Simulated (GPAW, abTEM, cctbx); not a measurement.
# Cu with Sn on a Cu site: the scripts behind a bonding study

Short scripts, each with its output. The cell is our own: Cu with Sn on a Cu site, neutral, in a cell of 16 atoms, repeated periodically, so this is a dense ordered array of defects; cell and atoms are relaxed.

**1. Relax the structure**

```text
cell
1.0
     0.000000000    0.000000000    3.635000000
     7.270000000    0.000000000    0.000000000
     0.000000000    7.270000000    0.000000000
Sn Cu
1 15
Direct
0.000000000 0.000000000 0.000000000
0.500000000 0.000000000 0.250000000
0.500000000 0.250000000 0.000000000
0.000000000 0.250000000 0.250000000
0.000000000 0.000000000 0.500000000
0.500000000 0.000000000 0.750000000
0.500000000 0.250000000 0.500000000
0.000000000 0.250000000 0.750000000
0.000000000 0.500000000 0.000000000
0.500000000 0.500000000 0.250000000
0.500000000 0.750000000 0.000000000
0.000000000 0.750000000 0.250000000
0.000000000 0.500000000 0.500000000
0.500000000 0.500000000 0.750000000
0.500000000 0.750000000 0.500000000
0.000000000 0.750000000 0.750000000
```

```python
from ase.constraints import FixSymmetry
from ase.filters import FrechetCellFilter
from ase.io import read, write
from ase.optimize import BFGS
from ase.parallel import parprint
from gpaw import GPAW, PW, FermiDirac

atoms = read("start.vasp")
atoms.set_initial_magnetic_moments([0.05, 0.05, 0.05, 0.05, 0.05, 0.05, 0.05, 0.05, 0.05, 0.05, 0.05, 0.05, 0.05, 0.05, 0.05, 0.05])
atoms.set_constraint(FixSymmetry(atoms))
atoms.calc = GPAW(mode=PW(570), xc="PBE", kpts={"size": (4, 2, 2), "gamma": True},
                 occupations=FermiDirac(0.1), maxiter=120, symmetry={"tolerance": 1e-5}, txt="relax.txt")
BFGS(FrechetCellFilter(atoms), maxstep=0.15).run(fmax=0.04, steps=60)
parprint("cell  %.4f %.4f %.4f  %.2f %.2f %.2f" % tuple(atoms.cell.cellpar()))
parprint("volume %.3f A^3, largest force %.3f eV/A, largest stress %.2f GPa" % (atoms.get_volume(), abs(atoms.get_forces()).max(), 160.218 * abs(atoms.get_stress()).max()))
atoms.set_constraint()
write("relaxed.vasp", atoms, direct=True)
```

```console
$ OMP_NUM_THREADS=1 mpirun -n 8 gpaw python run.py > gpaw.log
```

```text
      Step        Energy          fmax
BFGS:    0      -58.623040        1.069879
BFGS:    1      -58.737031        0.889933
BFGS:    2      -59.098881        0.501965
BFGS:    3      -59.123240        0.464756
BFGS:    4      -59.151213        0.405117
BFGS:    5      -59.190308        0.304371
BFGS:    6      -59.229411        0.233244
BFGS:    7      -59.252832        0.233883
BFGS:    8      -59.263503        0.231304
BFGS:    9      -59.268582        0.184332
BFGS:   10      -59.273537        0.099522
BFGS:   11      -59.276637        0.050365
BFGS:   12      -59.277542        0.032076
cell  3.7094 7.4109 7.4109  90.00 90.00 90.00
volume 203.725 A^3, largest force 0.022 eV/A, largest stress 0.13 GPa
```

Time: 14 min on 8 cores of Arm Neoverse V2 (shared host), peak memory 2.9 GiB.

**2. Build the all-electron density and subtract free atoms**

```text
cell
1.0
     0.000000000    0.000000000    3.709427810
     7.410868130    0.000000000    0.000000000
     0.000000000    7.410868130    0.000000000
Sn Cu
1 15
Direct
0.000000000 0.000000000 0.000000000
0.500000000 0.000000000 0.265912480
0.500000000 0.265912480 0.000000000
0.000000000 0.257646370 0.257646370
0.000000000 0.000000000 0.500000000
0.500000000 0.000000000 0.734087520
0.500000000 0.253634790 0.500000000
0.000000000 0.257646370 0.742353630
0.000000000 0.500000000 0.000000000
0.500000000 0.500000000 0.253634790
0.500000000 0.734087520 0.000000000
0.000000000 0.742353630 0.257646370
0.000000000 0.500000000 0.500000000
0.500000000 0.500000000 0.746365210
0.500000000 0.746365210 0.500000000
0.000000000 0.742353630 0.742353630
```

```python
import numpy as np
from ase.io import read
from ase.units import Bohr
from gpaw import GPAW, PW, FermiDirac
from gpaw.calculator import GPAW as OldGPAW
from gpaw.mpi import serial_comm, world
from scipy.special import erfc
from scipy.spatial import cKDTree

atoms = read("cell.vasp")
atoms.set_initial_magnetic_moments([0.05, 0.05, 0.05, 0.05, 0.05, 0.05, 0.05, 0.05, 0.05, 0.05, 0.05, 0.05, 0.05, 0.05, 0.05, 0.05])
atoms.calc = GPAW(mode=PW(450), xc="PBE", kpts={"size": (5, 3, 3), "gamma": True},
                 occupations=FermiDirac(0.1), maxiter=120, symmetry={"tolerance": 1e-5}, txt="scf.txt")
atoms.get_potential_energy()
rho = atoms.calc.get_all_electron_density(gridrefinement=2)
moments = atoms.get_magnetic_moments() if atoms.calc.get_number_of_spins() == 2 else np.zeros(len(atoms))
total = atoms.get_magnetic_moment() if moments.any() else 0.0
if world.rank == 0:
    free = OldGPAW(mode=PW(450), xc="PBE", txt=None, communicator=serial_comm)
    neutral = atoms.copy()
    neutral.set_initial_magnetic_moments(None)
    free.initialize(neutral)
    free.set_positions(neutral)
    drho = rho - free.get_all_electron_density(gridrefinement=2)
    # GPAW starts from confined atoms: exchange their smooth part for that of the datasets' free atoms
    h = np.stack(np.meshgrid(*[np.fft.fftfreq(n, 1 / n) for n in drho.shape], indexing="ij"), -1)
    gabs = np.linalg.norm(h @ atoms.cell.reciprocal(), axis=-1)
    tails = np.fft.fftn(free.get_pseudo_density(gridrefinement=2))
    g, form, v0 = np.linspace(0, gabs.max(), 1500), {}, 0
    for e in set(atoms.symbols):
        idx = atoms.symbols.search(e)
        d = free.setups[idx[0]].data
        r, w = d.rgd.r_g * Bohr, d.rgd.r_g**2 * d.rgd.dr_g
        j0 = np.sinc(2 * g[:, None] * r)
        smooth = sum(f * p**2 for f, p in zip(d.f_j, d.phit_jg)) + np.sqrt(4 * np.pi) * d.nct_g
        full = sum(f * p**2 for f, p in zip(d.f_j, d.phi_jg)) + np.sqrt(4 * np.pi) * d.nc_g
        phase = sum(np.exp(-2j * np.pi * h @ s) for s in atoms.get_scaled_positions()[idx])
        tails -= np.interp(gabs, g, j0 @ (smooth * w)) * phase * drho.size / atoms.get_volume()
        form[e] = j0 @ (full * w)
        v0 += 2 * np.pi / 3 * 14.3996 * (full * w * r**2).sum() * len(idx)  # V A^3
    tails *= 0.5 * erfc((gabs - 1.8) / 0.25)  # the tails differ at long wavelengths alone
    drho += np.fft.ifftn(tails).real  # crystal minus superposed spherical free atoms
    np.save("drho.npy", drho)
    dv = atoms.get_volume() / drho.size
    print("grid", drho.shape, " electrons %.3f" % (rho.sum() * dv), " moved by bonding %.3f e" % (abs(drho).sum() * dv / 2))
    pts = np.indices(drho.shape).reshape(3, -1).T / drho.shape @ atoms.cell
    shifts = (np.indices((3, 3, 3)).reshape(3, -1).T - 1) @ atoms.cell
    images = (atoms.positions[None] + shifts[:, None]).reshape(-1, 3)
    dist, idx = cKDTree(images).query(pts, k=4)
    out = drho.ravel()[dist[:, 0] > 0.5]
    print("deformation density beyond 0.5 A of the nuclei: max %.3f, min %.3f e/A^3" % (out.max(), out.min()))
    tie = dist < dist[:, :1] + 1e-4
    q = -np.bincount((idx % len(atoms))[tie], (drho.ravel()[:, None] / tie.sum(1, keepdims=True) * tie)[tie], len(atoms)) * dv
    print("atom        x       y       z   Voronoi charge  moment")
    for a, s, c, m in zip(atoms, atoms.get_scaled_positions(), q, moments):
        print("%-2s%-3d %7.4f %7.4f %7.4f %10.3f %10.2f" % (a.symbol, a.index + 1, *s, c, m))
    np.savez("free.npz", g=g, **form)
    print("mean inner potential of superposed free atoms %.3f V" % (v0 / atoms.get_volume()))
    print("total magnetic moment %.3f muB" % total)
```

```console
$ OMP_NUM_THREADS=1 mpirun -n 8 gpaw python run.py > gpaw.log
```

```text
grid (40, 80, 80)  electrons 485.000  moved by bonding 3.672 e
deformation density beyond 0.5 A of the nuclei: max 0.047, min -0.161 e/A^3
atom        x       y       z   Voronoi charge  moment
Sn1    0.0000  0.0000  0.0000      0.023      -0.00
Cu2    0.5000  0.0000  0.2659     -0.004      -0.00
Cu3    0.5000  0.2659  0.0000     -0.004      -0.00
Cu4    0.0000  0.2576  0.2576      0.001      -0.00
Cu5    0.0000  0.0000  0.5000     -0.011      -0.00
Cu6    0.5000  0.0000  0.7341     -0.004      -0.00
Cu7    0.5000  0.2536  0.5000      0.001      -0.00
Cu8    0.0000  0.2576  0.7424      0.001      -0.00
Cu9    0.0000  0.5000  0.0000     -0.011      -0.00
Cu10   0.5000  0.5000  0.2536      0.001      -0.00
Cu11   0.5000  0.7341  0.0000     -0.004      -0.00
Cu12   0.0000  0.7424  0.2576      0.001      -0.00
Cu13   0.0000  0.5000  0.5000      0.008      -0.00
Cu14   0.5000  0.5000  0.7464      0.001      -0.00
Cu15   0.5000  0.7464  0.5000      0.001      -0.00
Cu16   0.0000  0.7424  0.7424      0.001      -0.00
mean inner potential of superposed free atoms 22.198 V
total magnetic moment -0.000 muB
```

Time: 66 s.

**3. Fourier-transform the difference**

```python
from cctbx import adptbx, crystal, miller, xray
from cctbx.eltbx import tiny_pse
import numpy as np

cs = crystal.symmetry(unit_cell=(7.4109, 7.4109, 3.7094, 90, 90, 90), space_group_symbol='Hall: -P 4 2')  # P4/mmm
atoms = [  # label, site, U (iso, or U11 U22 U33 U12 U13 U23 in A^2), occupancy
    ("Sn1", (0, 0, 0), 0.0000, 1),
    ("Cu1", (0, 0.26591, 0.5), 0.0000, 1),
    ("Cu2", (0.25765, 0.25765, 0), 0.0000, 1),
    ("Cu3", (0, 0.5, 0), 0.0000, 1),
    ("Cu4", (0.25363, 0.5, 0.5), 0.0000, 1),
    ("Cu5", (0.5, 0.5, 0), 0.0000, 1),
]
xs = xray.structure(crystal_symmetry=cs)
for label, site, u, occ in atoms:
    u = adptbx.u_cif_as_u_star(cs.unit_cell(), u) if isinstance(u, tuple) else u
    xs.add_scatterer(xray.scatterer(label, site=site, u=u, occupancy=occ))
xs.scattering_type_registry(table="wk1995")
drho = np.load("drho.npy")
T = np.array([[0, 1, 0], [0, 0, 1], [1, 0, 0]])  # conventional axes in terms of the primitive ones
dF = np.fft.ifftn(drho) * 203.72536  # electrons a conventional cell, indexed by primitive hkl
ms = miller.build_set(cs, anomalous_flag=False, d_min=0.9).sort("resolution")
iam = ms.structure_factors_from_scatterers(xs, algorithm="direct").f_calc()
p1 = xs.expand_to_p1()
z = np.array([tiny_pse.table(sc.scattering_type).atomic_number() for sc in p1.scatterers()])
x = np.array(p1.sites_frac())
free = np.load("free.npz")
print("static structure factors of the conventional cell: F in electrons, V (Mott-Bethe) in volts")
print("   h  k  l      d  |F| table  |F| free   |F| DFT   change   |V| free  |V| DFT  change %")
for h, d, table in list(zip(ms.indices(), ms.d_spacings().data(), iam.data()))[:18]:
    df = dF[tuple(np.rint(np.linalg.solve(T, h)).astype(int))]
    phase = np.exp(2j * np.pi * x @ h)
    f = sum(np.interp(1 / d, free["g"], free[sc.scattering_type]) * p for sc, p in zip(p1.scatterers(), phase))
    fz = (z * phase).sum()
    c = 14.3996 * d * d / (np.pi * cs.unit_cell().volume())
    v0, v1 = abs(fz - f) * c, abs(fz - f - df) * c
    print("%4d%3d%3d %7.4f %9.3f %9.3f %9.3f %8.3f %9.3f %8.3f %8s" % (h + (d, abs(table), abs(f), abs(f + df), abs(f + df) - abs(f), v0, v1, "%.1f" % (100 * (v1 / v0 - 1)) if v0 > 0.02 else "-")))
```

```console
$ python run.py
```

```text
static structure factors of the conventional cell: F in electrons, V (Mott-Bethe) in volts
   h  k  l      d  |F| table  |F| free   |F| DFT   change   |V| free  |V| DFT  change %
   1  0  0  7.4109     7.837     7.864     7.866    0.002     0.558    0.555     -0.5
   1  1  0  5.2403    11.258    11.317    11.332    0.016     0.630    0.620     -1.5
   0  0  1  3.7094    18.340    18.432    18.471    0.039     0.795    0.783     -1.5
   2  0  0  3.7054    19.900    19.988    20.036    0.048     0.854    0.839     -1.7
   1  0  1  3.3171    19.272    19.375    19.432    0.057     0.783    0.769     -1.8
   2  1  0  3.3143    17.516    17.626    17.687    0.061     0.718    0.703     -2.1
   1  1  1  3.0276    25.442    25.527    25.577    0.049     0.963    0.953     -1.1
   2  0  1  2.6215    16.411    16.554    16.659    0.105     0.582    0.566     -2.8
   2  2  0  2.6201    18.090    18.224    18.313    0.089     0.639    0.626     -2.1
   2  1  1  2.4715    26.067    26.154    26.187    0.033     0.881    0.876     -0.5
   3  0  0  2.4703    47.254    47.206    47.108   -0.098     1.588    1.601      0.8
   3  1  0  2.3435    22.760    22.868    22.899    0.031     0.746    0.742     -0.5
   2  2  1  2.1401   370.179   367.708   365.033   -2.675    11.726   12.001      2.4
   3  0  1  2.0561    12.536    12.713    12.845    0.131     0.367    0.354     -3.4
   3  2  0  2.0554    20.127    20.248    20.308    0.060     0.604    0.598     -0.9
   3  1  1  1.9812     8.637     8.841     8.990    0.149     0.234    0.221     -5.6
   0  0  2  1.8547   351.059   348.660   346.259   -2.401    10.552   10.738      1.8
   4  0  0  1.8527   345.858   343.499   341.177   -2.322    10.391   10.570      1.7
```

Time: 0.27 s on 1 core of Arm Neoverse V2 (shared host), peak memory 0.08 GiB.

**4. Rock the beam across one reflection**

```python
import abtem
import numpy as np
from ase.build import make_supercell
from ase.io import read

abtem.config.set({"dask.lazy": False, "fft": "fftw", "diagnostics.progress_bar": False})
M = [[0, 0, -1], [0, 1, 0], [1, 0, 0]]  # rows: x, y and beam direction in the primitive cell's axes
unit = make_supercell(read("cell.vasp"), M)
unit.set_cell(list(unit.cell.lengths()) + [90, 90, 90], scale_atoms=True)
unit.positions[:, 2] += 0.9274  # keeps atomic planes off the slice boundaries
unit.wrap()
slab = unit * (1, 1, 188)
print(slab.get_chemical_formula(), "| box %.2f x %.2f x %.2f A" % tuple(slab.cell.lengths()))

# change of the potential by bonding, from the DFT deformation density (Poisson's equation term by term)
drho = np.load("drho.npy")
prim = read("cell.vasp")
h = np.stack(np.meshgrid(*[np.fft.fftfreq(n, 1 / n) for n in drho.shape], indexing="ij"), -1).reshape(-1, 3).astype(int)
g2 = ((h @ prim.cell.reciprocal()) ** 2).sum(1)
keep = (g2 > 0) & (g2 < 2.5**2)
shape = (165, 165, 22)
vg = np.zeros(shape, complex)
hm = h[keep] @ np.array(M).T
move = np.exp(-2j * np.pi * hm[:, 2] * (0.9274 / unit.cell[2, 2] - 0.5 / shape[2]))  # the same shift, sampled at mid-points
vg[tuple(hm.T % np.array(shape)[:, None])] = -14.3996 / np.pi * (np.fft.fftn(drho).ravel() / drho.size)[keep] / g2[keep] * move
dV = np.fft.ifftn(vg).real * vg.size
dV = dV.reshape(165, 165, 2, 11).mean(3) * unit.cell[2, 2] / 2  # V A, projected in each slice
dV = np.tile(dV.transpose(2, 0, 1), (188, 1, 1))


def build(atoms):
    p = abtem.Potential(atoms, gpts=(165, 165), slice_thickness=[slab.cell[2, 2] / 376] * 376,
                        parametrization="lobato", projection="infinite", exit_planes=94).build()
    p.array[:] += BONDING * dV
    return p


def potentials():
    yield build(slab)  # atoms at rest


for label, BONDING in (("IAM", 0.0), ("DFT", 1.0)):
    print("=====", label)
    potential = build(slab)
    print("grid", potential.gpts, "slices", potential.num_slices)
    thickness = potential.exit_thicknesses
    h = np.array(M) @ np.linalg.solve(np.array([[0, 1, 0], [0, 0, 1], [1, 0, 0]]), [1, 1, 0])
    ix, iy = round(h[0]) * 1, round(h[1]) * 1
    gxy = h[:2] / unit.cell.lengths()[:2]
    along = gxy / np.hypot(*gxy)
    across = np.array([-along[1], along[0]])
    bragg = 500 * abtem.PlaneWave(energy=300000).wavelength * np.hypot(*gxy)
    print("Bragg angle %.3f mrad; beam tilted 46 mrad off the zone axis across the row" % bragg)
    print("dark-field intensity of 1 1 0 against tilt along the row, in Bragg angles")
    print("  t (A)" + "".join("%8.2f" % s for s in [0.2, 0.4, 0.6, 0.8, 1.0, 1.2, 1.4, 1.6, 1.8, 2.0, 2.2, 2.4, 2.6]))
    rows = []
    row = [(n * ix, n * iy) for n in range(-8, 9)]
    for s in [0.2, 0.4, 0.6, 0.8, 1.0, 1.2, 1.4, 1.6, 1.8, 2.0, 2.2, 2.4, 2.6]:
        tilt = -s * bragg * along + 46 * across
        dp = abtem.PlaneWave(energy=300000, tilt=tuple(tilt)).multislice(potential).diffraction_patterns(max_angle="valid").array
        rows.append(dp[:, dp.shape[1] // 2 + ix, dp.shape[2] // 2 + iy])
        if s == 1.0:
            cx, cy = dp.shape[1] // 2, dp.shape[2] // 2
            share = sum(dp[:, cx + i, cy + j] for i, j in row if abs(i) < cx and abs(j) < cy) / dp.sum(axis=(1, 2))
            total = dp.sum(axis=(1, 2))
    for t, a in list(zip(thickness, np.array(rows).T))[1:]:
        print("%7.1f" % t + "".join("%8.4f" % v for v in a))
    print("at the Bragg tilt, share in the row:", share[1:].round(3).tolist(), "total:", total[1:].round(3).tolist())
```

```console
$ python run.py
```

```text
Cu2820Sn188 | box 7.41 x 7.41 x 697.37 A
===== IAM
grid (165, 165) slices 376
Bragg angle 1.878 mrad; beam tilted 46 mrad off the zone axis across the row
dark-field intensity of 1 1 0 against tilt along the row, in Bragg angles
  t (A)    0.20    0.40    0.60    0.80    1.00    1.20    1.40    1.60    1.80    2.00    2.20    2.40    2.60
  174.3  0.0063  0.0065  0.0067  0.0067  0.0068  0.0068  0.0067  0.0066  0.0064  0.0060  0.0055  0.0050  0.0045
  348.7  0.0170  0.0152  0.0132  0.0123  0.0122  0.0124  0.0132  0.0151  0.0167  0.0168  0.0150  0.0114  0.0072
  523.0  0.0411  0.0298  0.0211  0.0179  0.0175  0.0183  0.0214  0.0295  0.0399  0.0448  0.0366  0.0194  0.0065
  697.4  0.0778  0.0470  0.0197  0.0279  0.0353  0.0280  0.0198  0.0465  0.0764  0.0633  0.0365  0.0183  0.0110
at the Bragg tilt, share in the row: [0.7549999952316284, 0.4740000069141388, 0.43799999356269836, 0.5320000052452087] total: [0.9959999918937683, 0.9929999709129333, 0.9900000095367432, 0.9869999885559082]
===== DFT
grid (165, 165) slices 376
Bragg angle 1.878 mrad; beam tilted 46 mrad off the zone axis across the row
dark-field intensity of 1 1 0 against tilt along the row, in Bragg angles
  t (A)    0.20    0.40    0.60    0.80    1.00    1.20    1.40    1.60    1.80    2.00    2.20    2.40    2.60
  174.3  0.0062  0.0064  0.0065  0.0066  0.0066  0.0067  0.0066  0.0065  0.0063  0.0059  0.0055  0.0049  0.0044
  348.7  0.0167  0.0149  0.0128  0.0120  0.0119  0.0121  0.0129  0.0148  0.0163  0.0166  0.0149  0.0114  0.0072
  523.0  0.0406  0.0295  0.0207  0.0174  0.0170  0.0178  0.0210  0.0292  0.0393  0.0442  0.0365  0.0196  0.0065
  697.4  0.0768  0.0467  0.0196  0.0273  0.0344  0.0274  0.0196  0.0462  0.0754  0.0625  0.0367  0.0187  0.0109
at the Bragg tilt, share in the row: [0.7549999952316284, 0.47099998593330383, 0.4320000112056732, 0.5260000228881836] total: [0.9959999918937683, 0.9929999709129333, 0.9900000095367432, 0.9869999885559082]
```

Time: 23 s.

[Outputs are excerpts: Python notices, other lines and further rows are left out; steps that failed or that the build refused (PBEsol, TPSS) are not shown.]

[Logs are printed without paths, hosts, clocks, repeated set-up lines and the standing remarks that a program may print on its own settings, such as how far it seeks lower states.]
